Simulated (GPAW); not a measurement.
# Local fields in the sheet polarisability of SnGe (honeycomb monolayer)

Wanted: the sheet polarisability of SnGe (honeycomb monolayer), with cost.

Program: GPAW 26.7.0. Level of theory: LDA and many-body steps on it, plane waves. Results are calculated unless marked as measured.

Report form: the programs' logs are mostly left out.

**1. The structure**

The cell holds 2 atoms: 1 Sn and 1 Ge. Cell: a = 4.251 Å, b = 4.251 Å, c = 11.400 Å, α = 90.0°, β = 90.0°, γ = 120.0°. Vacuum lies along c.

As a file:

```cif
data_structure
_symmetry_space_group_name_H-M 'P 1'
_symmetry_Int_Tables_number 1
_cell_length_a 4.2515
_cell_length_b 4.2515
_cell_length_c 11.4000
_cell_angle_alpha 90.000
_cell_angle_beta 90.000
_cell_angle_gamma 120.000
_cell_volume 178.45
loop_
_atom_site_label
_atom_site_type_symbol
_atom_site_fract_x
_atom_site_fract_y
_atom_site_fract_z
_atom_site_occupancy
Sn1 Sn 0.33333 0.66667 0.46814 1
Ge2 Ge 0.66667 0.33333 0.53186 1
```

The structure was relaxed with LDA. The runs that relaxed it are not among those shown.

**2. Empty states on the mesh, 12×12×1 mesh, 237 bands**

This step: GPAW 26.7.0; DFT, LDA, plane waves, PAW.

The sums over transitions need many empty states on a uniform mesh; this step solves for them.

run.py reads:

```python
import json
import numpy as np
from gpaw.mpi import world
from gpaw import GPAW

calc = GPAW('gs.gpw').fixed_density(kpts={'size': (12, 12, 1), 'gamma': True},
    nbands=276,
    convergence={'bands': 237},
    txt='nscf.txt')
calc.write('full.gpw', mode='all')
res = {}
kpts = calc.get_ibz_k_points()
res['kpts'] = kpts
res['eigenvalues'] = [calc.get_eigenvalues(kpt=k) for k in range(len(kpts))]
res['n_electrons'] = calc.get_number_of_electrons()

if world.rank == 0:
    with open('result.json', 'w') as f:
        json.dump(res, f, default=lambda x: x.tolist())
```

Started as:

```console
> mpirun -n 4 gpaw python run.py
```

It took 3.8 min on 4 MPI ranks of Arm Neoverse V1, shared host; peak memory 1.3 GiB.

Numbers from this step:

- gap: 0.2069 eV
- k of the valence top: 0.3333, 0.3333, 0
- k of the conduction bottom: 0.3333, 0.3333, 0
- least direct gap: 0.2069 eV
- k points computed: 19
- lowest point of the top converged band, above the valence top: 66.0249 eV

On this mesh the gap is 0.207 eV.

**3. RPA response**

The response function is computed on a frequency grid, with local fields up to the given cutoff.

This step: linear response, RPA, on LDA, plane waves, PAW.

run.py reads:

```python
import json
import numpy as np
from gpaw.mpi import world
from gpaw.response.df import DielectricFunction

df = DielectricFunction('full.gpw',
    ecut=50,
    nbands=237,
    eta=0.2,
    frequencies={'type': 'nonlinear', 'domega0': 0.05, 'omega2': 10.0},
    intraband=False,
    truncation='2D',
    txt='df.txt')
res = {'optical': {}, 'eels': []}
for d in 'x':
    y0, y = df.get_polarizability(direction=d, xc='RPA', filename=None)
    res['optical'][d] = [y0.real, y0.imag, y.real, y.imag]
res['w'] = df.get_frequencies()
for q_c in [[0.0833333333, 0, 0], [0.25, 0, 0], [0.5, 0, 0], [0.75, 0, 0], [1.25, 0, 0]]:
    res['eels'].append(df.get_eels_spectrum(q_c=q_c, xc='RPA', filename=None))

if world.rank == 0:
    with open('result.json', 'w') as f:
        json.dump(res, f, default=lambda x: x.tolist())
```

Started as:

```console
> mpirun -n 4 gpaw python run.py
```

It took 2.1 min on 4 MPI ranks; peak memory 2.6 GiB; 8.3 min of CPU time.

Numbers from this step:

```yaml
static_polarisability_of_the_sheet_a: 44.19
the_same_without_local_fields: 45.44
```

The static value is 44.19.

The Im polarisability of the sheet has structure finer than the step of the table below, so its rows give means over 1 eV, whole bins alone (the curve runs from 0 to 39.8 eV). Peaks (eV: height): xx, no local fields 0.2: 27.4, 2.8: 7.30; xx, local fields 0.2: 26.8.

RPA, broadening 0.2 eV. Im polarisability of the sheet against photon energy; means over each step:

| photon energy (eV) | xx, no local fields (Å) | xx, local fields (Å) |
| --- | --- | --- |
| 1 | 10.2 | 9.98 |
| 2 | 5.95 | 5.49 |
| 3 | 6.26 | 5.44 |
| 4 | 4.55 | 4.21 |
| 5 | 1.81 | 1.76 |
| 6 | 1.26 | 1.28 |
| 7 | 0.625 | 0.637 |
| 8 | 0.400 | 0.465 |
| 9 | 0.221 | 0.234 |
| 10 | 0.185 | 0.192 |
| 11 | 0.131 | 0.131 |
| 12 | 0.107 | 0.109 |
| 13 | 0.0768 | 0.0841 |
| 14 | 0.0668 | 0.0646 |
| 15 | 0.0564 | 0.0591 |
| 16 | 0.0439 | 0.0571 |
| 17 | 0.0303 | 0.0449 |
| 18 | 0.0262 | 0.0353 |
| 19 | 0.0236 | 0.0299 |
| 20 | 0.0216 | 0.0285 |
| 21 | 0.0228 | 0.0286 |
| 22 | 0.0425 | 0.0427 |
| 23 | 0.0440 | 0.0454 |
| 24 | 0.0313 | 0.0359 |
| 25 | 0.0290 | 0.0313 |
| 26 | 0.0340 | 0.0342 |
| 27 | 0.0341 | 0.0362 |
| 28 | 0.0265 | 0.0316 |
| 29 | 0.0220 | 0.0262 |
| 30 | 0.0218 | 0.0229 |
| 31 | 0.0232 | 0.0218 |
| 32 | 0.0258 | 0.0233 |
| 33 | 0.0246 | 0.0228 |
| 34 | 0.0221 | 0.0214 |
| 35 | 0.0189 | 0.0181 |
| 36 | 0.0174 | 0.0163 |
| 37 | 0.0183 | 0.0163 |
| 38 | 0.0180 | 0.0158 |
| 39 | 0.0188 | 0.0167 |

**4. RPA response, local-field cutoff (12×12×1 mesh, 237 bands, screening to 15 eV, broadening 0.2 eV)**

Changes to run.py since step 3:

```diff
@@ -6,3 +6,3 @@
 df = DielectricFunction('full.gpw',
-    ecut=50,
+    ecut=15,
     nbands=237,
@@ -18,3 +18,3 @@
 res['w'] = df.get_frequencies()
-for q_c in [[0.0833333333, 0, 0], [0.25, 0, 0], [0.5, 0, 0], [0.75, 0, 0], [1.25, 0, 0]]:
+for q_c in [[0.5, 0, 0]]:
     res['eels'].append(df.get_eels_spectrum(q_c=q_c, xc='RPA', filename=None))
```

Started as:

```console
> mpirun -n 4 gpaw python run.py
```

Run time: 26 s. Hardware: 4 MPI ranks; peak memory 1.4 GiB; 1.7 min of CPU time.

This step gave:

| Item | Value |
| --- | --- |
| static polarisability of the sheet (Å) | 44.72 |
| the same without local fields | 45.44 |

The static value is 44.72.

**5. RPA response, fewer bands (12×12×1 mesh, 14 bands, screening to 50 eV, broadening 0.2 eV)**

Changes to run.py since step 4:

```diff
@@ -6,4 +6,4 @@
 df = DielectricFunction('full.gpw',
-    ecut=15,
-    nbands=237,
+    ecut=50,
+    nbands=14,
     eta=0.2,
@@ -18,3 +18,3 @@
 res['w'] = df.get_frequencies()
-for q_c in [[0.5, 0, 0]]:
+for q_c in []:
     res['eels'].append(df.get_eels_spectrum(q_c=q_c, xc='RPA', filename=None))
```

Started as:

```console
> mpirun -n 4 gpaw python run.py
```

Elapsed: 5.2 s, on 4 MPI ranks; peak memory 2.1 GiB; 21 s of CPU time.

Numbers from this step:

- static polarisability of the sheet (Å): 43.93
- the same without local fields: 45.39

**6. RPA response, scissors (12×12×1 mesh, 237 bands, screening to 50 eV, broadening 0.2 eV)**

Changes to run.py since step 5:

```diff
@@ -7,3 +7,3 @@
     ecut=50,
-    nbands=14,
+    nbands=237,
     eta=0.2,
@@ -12,2 +12,3 @@
     truncation='2D',
+    eshift=0.5,
     txt='df.txt')
```

Started as:

```console
> mpirun -n 4 gpaw python run.py
```

It took 18 s on 4 MPI ranks; peak memory 2.5 GiB.

This step gave:

```
static polarisability of the sheet (Å) : 25.80
the same without local fields          : 26.45
```

The static value is 25.80.

**7. RPA response, unknown integration mode (12×12×1 mesh, 237 bands, screening to 30 eV, broadening 0.2 eV)**

Changes to run.py since step 6:

```diff
@@ -6,3 +6,3 @@
 df = DielectricFunction('full.gpw',
-    ecut=50,
+    ecut=30,
     nbands=237,
@@ -12,3 +12,3 @@
     truncation='2D',
-    eshift=0.5,
+    integrationmode='gaussian',
     txt='df.txt')
```

Started as:

```console
> mpirun -n 4 gpaw python run.py
```

It took 12 s on 4 MPI ranks; peak memory 0.61 GiB.

The run stopped with an error after 12 s.

The program's words: ValueError: Integration mode "gaussian" not implemented.

The fault put into this input: unknown integration mode.

**8. The runs together**

Times are wall times on 4 MPI ranks of Arm Neoverse V1, shared host, good to a factor of about two.

The polarisability of a sheet is α = (ε − 1) L / 4π, with L the height of the cell, and does not depend on L.

| run | static polarisability (Å) | without local fields | time |
| --- | --- | --- | --- |
| RPA response | 44.19 | 45.44 | 2.1 min |
| RPA response, local-field cutoff (12×12×1 mesh, 237 bands, screening to 15 eV, broadening 0.2 eV) | 44.72 | 45.44 | 26 s |
| RPA response, fewer bands (12×12×1 mesh, 14 bands, screening to 50 eV, broadening 0.2 eV) | 43.93 | 45.39 | 5.2 s |
| RPA response, scissors (12×12×1 mesh, 237 bands, screening to 50 eV, broadening 0.2 eV) | 25.80 | 26.45 | 18 s |

**9. What came out**

```
RPA response                                                                                      : static polarisability (Å) 44.19
RPA response, local-field cutoff (12×12×1 mesh, 237 bands, screening to 15 eV, broadening 0.2 eV) : static polarisability (Å) 44.72
RPA response, fewer bands (12×12×1 mesh, 14 bands, screening to 50 eV, broadening 0.2 eV)         : static polarisability (Å) 43.93
RPA response, scissors (12×12×1 mesh, 237 bands, screening to 50 eV, broadening 0.2 eV)           : static polarisability (Å) 25.80
```

In words: In the optical limit the electronic static polarisability (Å) is 44.19, against 45.44 without local fields. RPA response, local-field cutoff (12×12×1 mesh, 237 bands, screening to 15 eV, broadening 0.2 eV): static polarisability (Å) = 44.72. RPA response, fewer bands (12×12×1 mesh, 14 bands, screening to 50 eV, broadening 0.2 eV): static polarisability (Å) = 43.93. RPA response, scissors (12×12×1 mesh, 237 bands, screening to 50 eV, broadening 0.2 eV): static polarisability (Å) = 25.80. ε(0) converges slowly with a Γ-centred mesh, and this one is not shown settled. Unless a shift is named, the levels are those of the density functional, and only a kernel with a long-range part can bind an exciton.

[Paths, hosts, dates, memory and timing lines, banners, echoed tables and standing remarks are left out of the program output.]

[Logs are printed without paths, hosts, clocks, repeated set-up lines and the standing remarks that a program may print on its own settings, such as how far it seeks lower states.]

[Runs of the session that timed out or met a known fault of the program may be left out.]

[Hosts, paths, dates, database ids (printed as entryN), source tags and the programs' standing remarks are cut or masked in the printed files.]
